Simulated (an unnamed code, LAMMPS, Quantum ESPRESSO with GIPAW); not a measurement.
# P4AlCa6F15O10: from melt to NMR spectrum

Wanted: shieldings and quadrupolar couplings for each kind of site. The system is a fluorophosphate glass of 36 atoms, P4AlCa6F15O10.

### Step 1. Making the glass

A disordered network takes many picoseconds of dynamics to form, which is cheap only with a classical potential.

2 P2O5, 1 AlF3 and 6 CaF2 are placed at random in a cube, melted at 2600 K and cooled at 50 K/ps under a pair potential with partial charges, then annealed from 600 K and put through a short minimisation. The parameters are a working set for making starting structures, not a validated force field for this composition.

glass.data

```
glass

36 atoms
5 atom types

0 7.9158 xlo xhi
0 7.9158 ylo yhi
0 7.9158 zlo zhi

Masses

1 30.974 # P
2 26.982 # Al
3 40.078 # Ca
4 18.998 # F
5 15.999 # O

Atoms # charge

1 1 3.0000 3.2295 7.8279 1.1840
2 1 3.0000 5.5659 7.0720 5.5914
3 1 3.0000 5.3485 6.3738 1.0953
4 1 3.0000 1.1081 2.1755 0.8611
5 2 1.8000 6.8380 3.4400 7.7357
6 3 1.2000 2.8394 3.3543 4.4510
7 3 1.2000 6.1908 3.4942 2.2810
8 3 1.2000 4.3433 4.7530 6.9759
9 3 1.2000 3.0860 7.8776 4.9279
10 3 1.2000 1.8787 4.8459 6.0094
11 3 1.2000 3.4222 4.7238 1.7686
12 4 -0.6000 0.9814 1.9953 4.6031
13 4 -0.6000 7.7028 2.8721 3.3305
14 4 -0.6000 1.3381 4.0565 1.4552
15 4 -0.6000 2.1006 1.3812 6.8277
16 4 -0.6000 3.5611 1.7502 1.3030
17 4 -0.6000 6.5419 5.5655 6.6215
18 4 -0.6000 4.3493 6.2987 2.5485
19 4 -0.6000 4.2788 1.5123 7.3338
20 4 -0.6000 6.6462 1.3972 4.4669
21 4 -0.6000 3.3909 6.8749 7.3992
22 4 -0.6000 7.0610 4.4282 5.1535
23 4 -0.6000 7.5990 7.1935 2.8560
24 4 -0.6000 0.9226 5.9317 7.0048
[... 9 lines left out ...]
34 5 -1.2000 3.6103 1.6918 3.6967
35 5 -1.2000 0.2771 6.6054 4.6281
36 5 -1.2000 1.7625 1.1361 2.9024
```

in.glass

```
units metal
atom_style charge
boundary p p p
read_data glass.data
pair_style hybrid/overlay coul/dsf 0.25 8.0 pedone 5.5
pair_coeff * * coul/dsf
pair_coeff 1 1 pedone 0 1 1 20 # P-P
pair_coeff 1 2 pedone 0 1 1 20 # P-Al
pair_coeff 1 3 pedone 0 1 1 20 # P-Ca
pair_coeff 1 4 pedone 0.665061 2.585833 1.72079 1 # P-F
pair_coeff 1 5 pedone 0.831326 2.585833 1.80079 1 # P-O
pair_coeff 2 2 pedone 0 1 1 20 # Al-Al
pair_coeff 2 3 pedone 0 1 1 20 # Al-Ca
pair_coeff 2 4 pedone 0.289265 1.900442 2.084818 0.9 # Al-F
pair_coeff 2 5 pedone 0.361581 1.900442 2.164818 0.9 # Al-O
pair_coeff 3 3 pedone 0 1 1 20 # Ca-Ca
pair_coeff 3 4 pedone 0.0241688 2.241334 2.843245 5 # Ca-F
pair_coeff 3 5 pedone 0.030211 2.241334 2.923245 5 # Ca-O
pair_coeff 4 4 pedone 0.042395 1.379316 3.404836 22 # F-F
pair_coeff 4 5 pedone 0.042395 1.379316 3.51014 22 # F-O
pair_coeff 5 5 pedone 0.042395 1.379316 3.618701 22 # O-O
neigh_modify every 1 delay 0 check yes one 4000
minimize 1e-6 1e-6 300 3000
reset_timestep 0
timestep 0.001
velocity all create 2600 334 mom yes rot yes
thermo_style custom step temp pe press vol density
thermo 5000
fix 1 all nvt temp 2600 2600 0.1
run 20000
unfix 1
timestep 0.002
thermo 1916
dump 1 all custom 4600 quench.dump id type xs ys zs
dump_modify 1 sort id
fix 2 all nvt temp 2600 300 0.1
run 23000
unfix 2
undump 1
thermo 2500
fix 3 all npt temp 600 300 0.1 iso 1.0 1.0 1.0
run 15000
unfix 3
fix 4 all box/relax iso 0.0
minimize 1e-10 1e-8 2000 20000
write_dump all custom final.dump id type xs ys zs modify sort id
```

Run with:

```
> lmp -in in.glass -log none -nocite
```

Numbers of over 12 decimals in the logs are rounded to 6 here.

The log of the run:

```text
LAMMPS
  orthogonal box = (0 0 0) to (7.9158 7.9158 7.9158)
  36 atoms
   Step          Temp          E_pair         E_mol          TotEng         Press
         0   0             -173.59996      0             -173.59996      300208.71
       140   0             -397.06716      0             -397.06716      40499.444
140 steps with 36 atoms
Minimization stats:
  Stopping criterion = linesearch alpha is zero
  Energy initial, next-to-last, final =
     -173.599964006552  -397.067159902428  -397.067159902428
   Step          Temp          PotEng         Press          Volume        Density
         0   2600          -397.06716      65829.765      496.00315      2.7998182
      5000   2787.8723     -388.81374      142873.13      496.00315      2.7998182
     10000   2234.323      -391.21657      58390.337      496.00315      2.7998182
     15000   2473.6976     -391.8546       99371.392      496.00315      2.7998182
     20000   2324.3404     -392.15142      80134.796      496.00315      2.7998182
20000 steps with 36 atoms
   Step          Temp          PotEng         Press          Volume        Density
     20000   2324.3404     -392.15142      80134.796      496.00315      2.7998182
     21076   2526.4029     -394.18595      113503.53      496.00315      2.7998182
     22992   2513.816      -393.33812      112926.32      496.00315      2.7998182
     24908   1761.6248     -393.3569       99251.816      496.00315      2.7998182
     26824   1913.2469     -395.1927       89837.304      496.00315      2.7998182
     28740   1635.1022     -396.13439      39026.914      496.00315      2.7998182
     30656   1422.5771     -398.70518      50921.521      496.00315      2.7998182
     32572   1431.1707     -397.35397      73438.591      496.00315      2.7998182
     34488   1187.8981     -399.21744      56938.904      496.00315      2.7998182
     36404   1076.4461     -402.01789      57458.264      496.00315      2.7998182
     38320   755.27845     -402.70261      26168.896      496.00315      2.7998182
     40236   556.08278     -402.92597      20038.208      496.00315      2.7998182
     42152   440.79766     -404.33348      38620.502      496.00315      2.7998182
     43000   310.10666     -404.75012      18865.448      496.00315      2.7998182
23000 steps with 36 atoms
   Step          Temp          PotEng         Press          Volume        Density
     43000   310.10666     -404.75012      18865.448      496.00315      2.7998182
     45000   559.43005     -403.42321      6269.1841      539.34218      2.5748379
     47500   470.90928     -402.98213      3127.4662      553.67074      2.5082031
     50000   447.77804     -404.73868      3767.223       520.89129      2.6660432
     52500   412.91251     -404.67964     -2155.7413      537.46963      2.5838086
     55000   380.00263     -404.40931      12697.89       532.68428      2.6070202
     57500   311.17383     -404.91896     -890.98635      549.26673      2.5283138
     58000   311.739       -405.06952     -1567.118       548.37737      2.5324143
15000 steps with 36 atoms
WARNING: Energy due to 1 extra global DOFs will be included in minimizer energies
   Step          Temp          PotEng         Press          Volume        Density
     58000   311.739       -405.06952     -1567.118       548.37737      2.5324143
     58278   311.739       -406.34874      2847.5505      533.56715      2.6027064
278 steps with 36 atoms
Minimization stats:
  Stopping criterion = energy tolerance
  Energy initial, next-to-last, final =
     -405.069516688917  -406.348739630192  -406.348739658168
```

### Step 2. DFT relaxation

Shieldings move by ppm for hundredths of an ångström, so the atoms must first be relaxed by DFT. Cell and atoms are free.

This step: DFT, PBE, plane waves, PAW, scalar-relativistic, relaxation; PAW set soft_1 (unnamed code).

input.yaml

```yaml
crystal:
  lattice:
    - [8.110787588, 0.0, 0.0]
    - [0.0, 8.110787588, 0.0]
    - [0.0, 0.0, 8.110787588]
  atoms:
    - { symbol: P, position: [0.63361, 0.158543, 0.200736] }
    - { symbol: P, position: [0.662964, 0.264641, 0.567508] }
    - { symbol: P, position: [0.289714, 0.213464, 0.609741] }
    - { symbol: P, position: [0.279289, 0.036005, 0.271868] }
    - { symbol: Al, position: [0.99412, 0.495413, 0.637795] }
    - { symbol: Ca, position: [0.644714, 0.556665, 0.965349] }
    - { symbol: Ca, position: [0.348373, 0.817423, 0.805755] }
    - { symbol: Ca, position: [0.115374, 0.596772, 0.125614] }
    - { symbol: Ca, position: [0.379725, 0.645844, 0.437217] }
    - { symbol: Ca, position: [0.803505, 0.790429, 0.392766] }
    - { symbol: Ca, position: [0.856909, 0.929618, 0.905693] }
    - { symbol: F, position: [0.855438, 0.709525, 0.683008] }
    - { symbol: F, position: [0.292931, 0.421177, 0.298217] }
    - { symbol: F, position: [0.153937, 0.119721, 0.162354] }
    - { symbol: F, position: [0.110587, 0.837228, 0.945718] }
    - { symbol: F, position: [0.699234, 0.122501, 0.691151] }
    - { symbol: F, position: [0.945982, 0.01398, 0.488184] }
    - { symbol: F, position: [0.540386, 0.887203, 0.481794] }
    - { symbol: F, position: [0.625374, 0.566878, 0.347406] }
    - { symbol: F, position: [0.998311, 0.481642, 0.87164] }
    - { symbol: F, position: [0.365898, 0.595004, 0.005735] }
    - { symbol: F, position: [0.595015, 0.842324, 0.918233] }
    - { symbol: F, position: [0.848922, 0.690008, 0.114822] }
    - { symbol: F, position: [0.506828, 0.593927, 0.696703] }
    - { symbol: F, position: [0.991158, 0.56136, 0.406117] }
    - { symbol: F, position: [0.179136, 0.675848, 0.631633] }
    - { symbol: O, position: [0.272078, 0.115362, 0.444283] }
    - { symbol: O, position: [0.25139, 0.854857, 0.274708] }
    - { symbol: O, position: [0.473901, 0.280582, 0.596757] }
    - { symbol: O, position: [0.641385, 0.295696, 0.078764] }
    - { symbol: O, position: [0.66497, 0.214691, 0.384365] }
    - { symbol: O, position: [0.158251, 0.343493, 0.620493] }
    - { symbol: O, position: [0.293801, 0.093581, 0.748863] }
    - { symbol: O, position: [0.756126, 0.026021, 0.164862] }
    - { symbol: O, position: [0.796241, 0.382257, 0.613713] }
    - { symbol: O, position: [0.45247, 0.086851, 0.207709] }
  symmetry: { detect: false }
kpoints:
  mp_grid: { grid: [2, 2, 2] }
scf:
  occupations: { method: fermi_dirac, width: 0.05 }
hamiltonian:
  xc: pbe
  pseudopotentials: { kind: paw, paw: { folder: soft_1 } }
output:
  forces: true
  stress: true
relax:
  f_tol: 0.04
  max_steps: 160
  escape_saddle: false
  cell: { stress_tol: 0.4, fix: [] }
```

Run with:

```
> dft run input.yaml --threads 4 --pin off --max-ram 14336MiB --backend cpu --events-out ev --progress --plain --runs-dir out
```

The log of the run:

```text
Engine: dft, aarch64-unknown-linux-gnu
Pseudopotentials: kind: paw
Pseudopotential: P, paw, valence charge 5, recommended cutoff 420 eV (normal), soft_1/P.paw
Pseudopotential: Al, paw, valence charge 3, recommended cutoff 420 eV (normal), soft_1/Al.paw
Pseudopotential: Ca, paw, valence charge 10, recommended cutoff 420 eV (normal), soft_1/Ca.paw
Pseudopotential: F, paw, valence charge 7, recommended cutoff 420 eV (normal), soft_1/F.paw
Pseudopotential: O, paw, valence charge 6, recommended cutoff 420 eV (normal), soft_1/O.paw
Functional definition: PBE
  parameter kappa = 0.804
  parameter beta = 0.066725
  exchange = pbe_x(kappa = kappa, mu = beta*pi^2/3)
  correlation = pbe_c(beta = beta)
Crystal: 36 atoms, lattice volume = 533.567 Å³
Basis set: ecut = 420 eV, 10395 PW (Γ), exchange–correlation on 120×120×120 points (8 copies of the dense FFT grid, shifted against one another)
Bands: 160, of which v1, the nominal top of the filled ones, is band 124 counted from 1 (123 counted from 0)
Symmetry: 1 space group operations
k-points: 8
Non-local potential: P, projectors of the file, l = 0: 2, l = 1: 2, l = 2: 1
Non-local potential: Al, projectors of the file, l = 0: 2, l = 1: 2, l = 2: 1
Non-local potential: Ca, projectors of the file, l = 0: 3, l = 1: 2, l = 2: 2
Non-local potential: F, projectors of the file, l = 0: 2, l = 1: 2, l = 2: 1
Non-local potential: O, projectors of the file, l = 0: 2, l = 1: 2, l = 2: 1
PAW form: soft (Blöchl's): semilocal exchange-correlation on the pseudo side does not see the compensation charge
PAW one-centre angular grid: P, 110 points (default); XC on 64 Gauss nodes
PAW one-centre angular grid: Al, 110 points (default); XC on 64 Gauss nodes
PAW one-centre angular grid: Ca, 110 points (default); XC on 64 Gauss nodes
PAW one-centre angular grid: F, 110 points (default); XC on 64 Gauss nodes
PAW one-centre angular grid: O, 110 points (default); XC on 64 Gauss nodes
Initial density: superposition of atomic densities (chi_scale 0.1, normalization cell, long waves kept (reshape's long-wave potential 0.52 eV rms))
Initial wavefunctions: pseudopotential atomic-orbital guess
Functional: x = pbe(κ = 0.804, μ = 0.219515), c = pbe(β = 0.066725)
SCF iter   1: F=—  HF=-32343.015089 eV  |F-HF|=—  |Δ(HF+E_count)|=         —  Δρ=1.62e-1  dr2=1.89e2  ethr=3.10e-3  ⟨swp⟩=12.1  Hψ=8351  notcnv=0  defer=64
preconditioner: auto → LDOS  [metal: Δε(μ)=0.094 eV  Ē_g=9.449 eV  σ=0.050 eV  W_gap=0.41  n_scr=122 (ndim 8)  ℏωp=21.6 eV  f_vac=0.077  D(μ)=16.64/eV (n_scr^D=122)  β→1.0]
SCF iter   2: F=—  HF=-32339.863153 eV  |F-HF|=—  |Δ(HF+E_count)|=    3.15e0  Δρ=1.90e-1  dr2=1.47e2  ethr=3.10e-3  ⟨swp⟩=8.8  Hψ=4572  notcnv=0  defer=74
preconditioner: auto → Resta (q_TF=auto, 2.401 Å⁻¹)  ε∞=3.6  [insulator: Δε(μ)=1.032 eV  Ē_g=14.008 eV  σ=0.050 eV  W_gap=1.00  n_scr=122 (ndim 8)  ℏωp=22.7 eV  f_vac=0.139  D(μ)=0.00/eV (n_scr^D=0)  ε∞_Penn≈3.6  vacuum switching on, ρ_ref=1.4e-2 e/Å³  β→0.5]
SCF iter   3: F=—  HF=-32303.799620 eV  |F-HF|=—  |Δ(HF+E_count)|=    3.61e1  Δρ=5.25e-2  dr2=1.10e1  ethr=3.10e-3  ⟨swp⟩=4.6  Hψ=3326  notcnv=0  defer=184
SCF iter   4: F=—  HF=-32301.230465 eV  |F-HF|=—  |Δ(HF+E_count)|=    2.57e0  Δρ=1.71e-2  dr2=1.87e0  ethr=3.10e-3  ⟨swp⟩=3.2  Hψ=2261  notcnv=0  defer=236
SCF iter   5: F=—  HF=-32300.903635 eV  |F-HF|=—  |Δ(HF+E_count)|=   3.27e-1  Δρ=7.32e-3  dr2=4.18e-1  ethr=7.53e-4  ⟨swp⟩=6.1  Hψ=2347  notcnv=0  defer=243
SCF iter   6: F=—  HF=-32300.835727 eV  |F-HF|=—  |Δ(HF+E_count)|=   6.79e-2  Δρ=3.02e-3  dr2=4.81e-2  ethr=1.68e-4  ⟨swp⟩=7.1  Hψ=2106  notcnv=0  defer=243
SCF iter   7: F=—  HF=-32300.826240 eV  |F-HF|=—  |Δ(HF+E_count)|=   9.49e-3  Δρ=1.06e-3  dr2=5.23e-3  ethr=1.94e-5  ⟨swp⟩=3.1  Hψ=2430  notcnv=0  defer=247
[...]
--- Per-component energies (eV) ---
  E_band       = -1993.459148
  E_kinetic    = 6537.784089
  E_local      = -21235.381921  (includes V_loc(G=0)·N_el)
  E_nonlocal   = 2495.592229
  E_hartree    = 7925.873939
  E_xc         = -2984.932781
  E_vxc        = -3642.862608  (∫ρ·V_xc dr)
  E_paw        = -12600.018031  (= ΣΔE_a)
  E_vpaw       = -2000.353433  (= ΣTr[D̂ρ^β])
  E_aug_tail   = 0.018302  (compensation charges beyond the density's cutoff)
  E_ewald      = -12443.083302
  E_smearing   = -0.000000  (= −TS)
  E_closure    = -0.000000  (closes the sum)
  Σ components = -32304.147476   (vs F -32304.147476, Δ=0.00e0)
--- Forces (eV/Å), atoms counted from 1 ---
  atom   1  P     -0.02362543    -0.03263633     0.03222255
  atom   2  P     -0.01834082    -0.03211696     0.00451025
  atom   3  P      0.02254359    -0.00774245     0.00945544
  atom   4  P      0.02024046    -0.02216724    -0.02046829
  atom   5  Al     0.00662574     0.01190109    -0.01701548
  atom   6  Ca    -0.00328655     0.00226898    -0.00768384
  atom   7  Ca    -0.00234597    -0.00144687    -0.00399508
  atom   8  Ca    -0.00150287     0.00177334    -0.00149405
  atom   9  Ca     0.00183480     0.01213260    -0.00058305
  atom  10  Ca    -0.00298494    -0.00599459     0.00294809
  atom  11  Ca    -0.01016212     0.00086117     0.00408708
  atom  12  F      0.00286059    -0.00961450     0.00131480
  atom  13  F      0.00170228    -0.00058237     0.00338074
  atom  14  F     -0.00952694     0.00599605    -0.00080326
[...]
atom  32  O     -0.01990638    -0.01248213    -0.00504427
  atom  33  O      0.00500666    -0.00923174     0.00384504
  atom  34  O      0.00311503     0.00477018     0.00710233
  atom  35  O      0.00954705     0.01319468    -0.00345082
  atom  36  O     -0.01012952    -0.00880831     0.01784329
  max |Σ_I F_I| component: 7.32e-5 eV/Å
--- Stress (GPa, compression-positive) ---
        0.016094      -0.102462       0.028661
       -0.102462       0.232732      -0.039821
        0.028662      -0.039820      -0.023475
  P = ⅓ Tr σ = 0.0751 GPa (0.751 kbar)
--- Relaxed structure (32 steps of the walk, 28 accepted, 2 SCFs on fresh bases) ---
  F+E_penalty+E_count = -32304.14747617 eV   max|allowed force component| = 3.335e-2 eV/Å   (the final SCF, on the basis selected at the relaxed cell)
  cell:  # Å, volume = 527.0559 Å³
    - [7.981111, -0.288860, 0.037141]
    - [-0.288860, 8.741633, 0.185230]
    - [0.037141, 0.185230, 7.567619]
  atoms:
    - { symbol: P, position: [0.641670, 0.161094, 0.177190] }
    - { symbol: P, position: [0.656247, 0.253073, 0.568705] }
    - { symbol: P, position: [0.277736, 0.218048, 0.589130] }
    - { symbol: P, position: [0.277838, 0.037540, 0.253239] }
    - { symbol: Al, position: [0.999353, 0.510552, 0.650172] }
    - { symbol: Ca, position: [0.619347, 0.585343, 1.018246] }
    - { symbol: Ca, position: [0.380690, 0.824355, 0.783432] }
    - { symbol: Ca, position: [0.115545, 0.617159, 0.113464] }
    - { symbol: Ca, position: [0.402807, 0.582332, 0.472129] }
    - { symbol: Ca, position: [0.801329, 0.781690, 0.423116] }
    - { symbol: Ca, position: [0.893429, 0.928394, 0.876539] }
    - { symbol: F, position: [0.856137, 0.656325, 0.693978] }
    - { symbol: F, position: [0.271059, 0.465134, 0.262754] }
    - { symbol: F, position: [0.190852, 0.113183, 0.091562] }
    - { symbol: F, position: [0.131632, 0.829457, 0.920114] }
    - { symbol: F, position: [0.641094, 0.117644, 0.709434] }
    - { symbol: F, position: [0.906027, -0.032331, 0.586632] }
    - { symbol: F, position: [0.525250, 0.821814, 0.510572] }
    - { symbol: F, position: [0.636289, 0.579214, 0.322967] }
    - { symbol: F, position: [1.007980, 0.466304, 0.882002] }
    - { symbol: F, position: [0.384333, 0.700174, 0.060829] }
    - { symbol: F, position: [0.637524, 0.835630, 0.884688] }
    - { symbol: F, position: [0.864417, 0.732934, 0.120566] }
    - { symbol: F, position: [0.485526, 0.572751, 0.758803] }
    - { symbol: F, position: [0.982448, 0.560154, 0.416520] }
    - { symbol: F, position: [0.183024, 0.646146, 0.646753] }
    - { symbol: O, position: [0.258004, 0.167037, 0.388079] }
    - { symbol: O, position: [0.202674, 0.883476, 0.304538] }
    - { symbol: O, position: [0.472254, 0.311176, 0.569663] }
    - { symbol: O, position: [0.605900, 0.312064, 0.094820] }
    - { symbol: O, position: [0.681421, 0.174046, 0.392180] }
    - { symbol: O, position: [0.163779, 0.344353, 0.612917] }
    - { symbol: O, position: [0.286981, 0.084009, 0.714075] }
    - { symbol: O, position: [0.776568, 0.067223, 0.113969] }
    - { symbol: O, position: [0.792303, 0.364288, 0.620045] }
    - { symbol: O, position: [0.468579, 0.044747, 0.193452] }
[key lines of the parts left out:]
SCF converged after 5 iterations
Free energy (F): -32304.147476 eV
Fermi energy:    4.689584 eV
```

Wall time 6.1 min (4 threads of Arm Neoverse V2, shared host); peak memory 2 GiB; 24 min of CPU time.

Relaxation path (22 of 34):

```csv
step,energy less that of the first step (eV),largest force component (eV/Å),pressure (GPa),volume (Å³)
1,0.0000,2.7607,-1.89,533.57
3,-2.0540,1.4810,1.82,505.27
4,-2.5304,1.1121,1.04,509.65
6,-3.0630,0.3953,0.00,525.19
7,-3.1227,0.3085,-0.17,524.62
9,-3.1690,0.1672,0.10,521.93
10,-3.1836,0.1583,0.00,522.82
12,-3.2155,0.1122,-0.11,523.41
14,-3.2175,0.2208,-0.10,525.15
15,-3.2276,0.0740,-0.05,523.75
17,-3.2311,0.0305,-0.01,523.43
18*,-3.2731,0.0302,0.11,523.43
20,-3.2862,0.0824,-0.12,524.37
21,-3.2917,0.0731,0.03,524.44
23,-3.2951,0.1320,0.00,523.64
25,-3.2985,0.0569,-0.01,524.36
26,-3.2993,0.0428,0.00,524.27
28,-3.2998,0.0431,0.02,525.01
29,-3.2985,0.0470,-0.02,526.03
31,-3.2977,0.0525,0.00,526.70
32,-3.2977,0.0734,0.00,527.00
34*,-3.3215,0.0333,0.08,527.06
```

Relaxation steps marked * repeat the geometry before them on a plane-wave basis chosen anew for their cell, so energy and pressure can jump there. Other such steps can lie between the rows shown. Relaxation steps 8, 14, 16, 23 were tried and not accepted.

```
     cell as run  before  after  change
           a (Å)   8.111  7.986  -1.5 %
           b (Å)   8.111  8.748  +7.9 %
           c (Å)   8.111  7.570  -6.7 %
           α (°)   90.00  87.39  -2.9 %
           β (°)   90.00  89.50  -0.6 %
           γ (°)   90.00  93.96  +4.4 %
volume (Å³/atom)   14.82  14.64  -1.2 %
```

The atoms that moved most (Å, as changes of fractional coordinates times the final cell):

| atom | dx | dy | dz | length |
| --- | --- | --- | --- | --- |
| F21 | 0.119 | 0.924 | 0.437 | 1.029 |
| F17 | -0.302 | -0.375 | 0.735 | 0.879 |
| Ca9 | 0.204 | -0.555 | 0.253 | 0.644 |
| O27 | -0.129 | 0.445 | -0.416 | 0.623 |
| F14 | 0.294 | -0.081 | -0.536 | 0.616 |
| F18 | -0.101 | -0.562 | 0.205 | 0.607 |
| O34 | 0.149 | 0.345 | -0.377 | 0.532 |
| O28 | -0.396 | 0.270 | 0.229 | 0.531 |

Final coordinates:

```
P Al Ca F O
1.0
     7.98111   -0.28886    0.03714
    -0.28886    8.74163    0.18523
     0.03714    0.18523    7.56762
P Al Ca F O
4 1 6 15 10
Direct
  0.64167 0.16109 0.17719
  0.65625 0.25307 0.56870
  0.27774 0.21805 0.58913
  0.27784 0.03754 0.25324
  0.99935 0.51055 0.65017
  0.61935 0.58534 0.01825
  0.38069 0.82436 0.78343
  0.11554 0.61716 0.11346
  0.40281 0.58233 0.47213
  0.80133 0.78169 0.42312
  0.89343 0.92839 0.87654
  0.85614 0.65633 0.69398
  0.27106 0.46513 0.26275
  0.19085 0.11318 0.09156
  0.13163 0.82946 0.92011
  0.64109 0.11764 0.70943
  0.90603 0.96767 0.58663
  0.52525 0.82181 0.51057
  0.63629 0.57921 0.32297
  0.00798 0.46630 0.88200
  0.38433 0.70017 0.06083
  0.63752 0.83563 0.88469
  0.86442 0.73293 0.12057
  0.48553 0.57275 0.75880
  0.98245 0.56015 0.41652
  0.18302 0.64615 0.64675
  0.25800 0.16704 0.38808
  0.20267 0.88348 0.30454
  0.47225 0.31118 0.56966
  0.60590 0.31206 0.09482
  0.68142 0.17405 0.39218
  0.16378 0.34435 0.61292
  0.28698 0.08401 0.71407
  0.77657 0.06722 0.11397
  0.79230 0.36429 0.62005
  0.46858 0.04475 0.19345
```

(Continued in part 2 of 3.)

[Banner, clock, file and message-heading lines were taken out of the pw.x and gipaw.x logs.]

[Logs are printed without paths, hosts, clocks, repeated set-up lines and the standing remarks that a program may print on its own settings, such as how far it seeks lower states.]

[Hosts, paths, dates, database ids (printed as entryN), source tags and the programs' standing remarks are cut or masked in the printed files.]

[Where a shifted k mesh is named, it is that of the shielding runs; field gradients and relaxations by the unnamed code can have run on the unshifted mesh.]

[This study's Quantum ESPRESSO runs used a patched development version (8.0dev).]
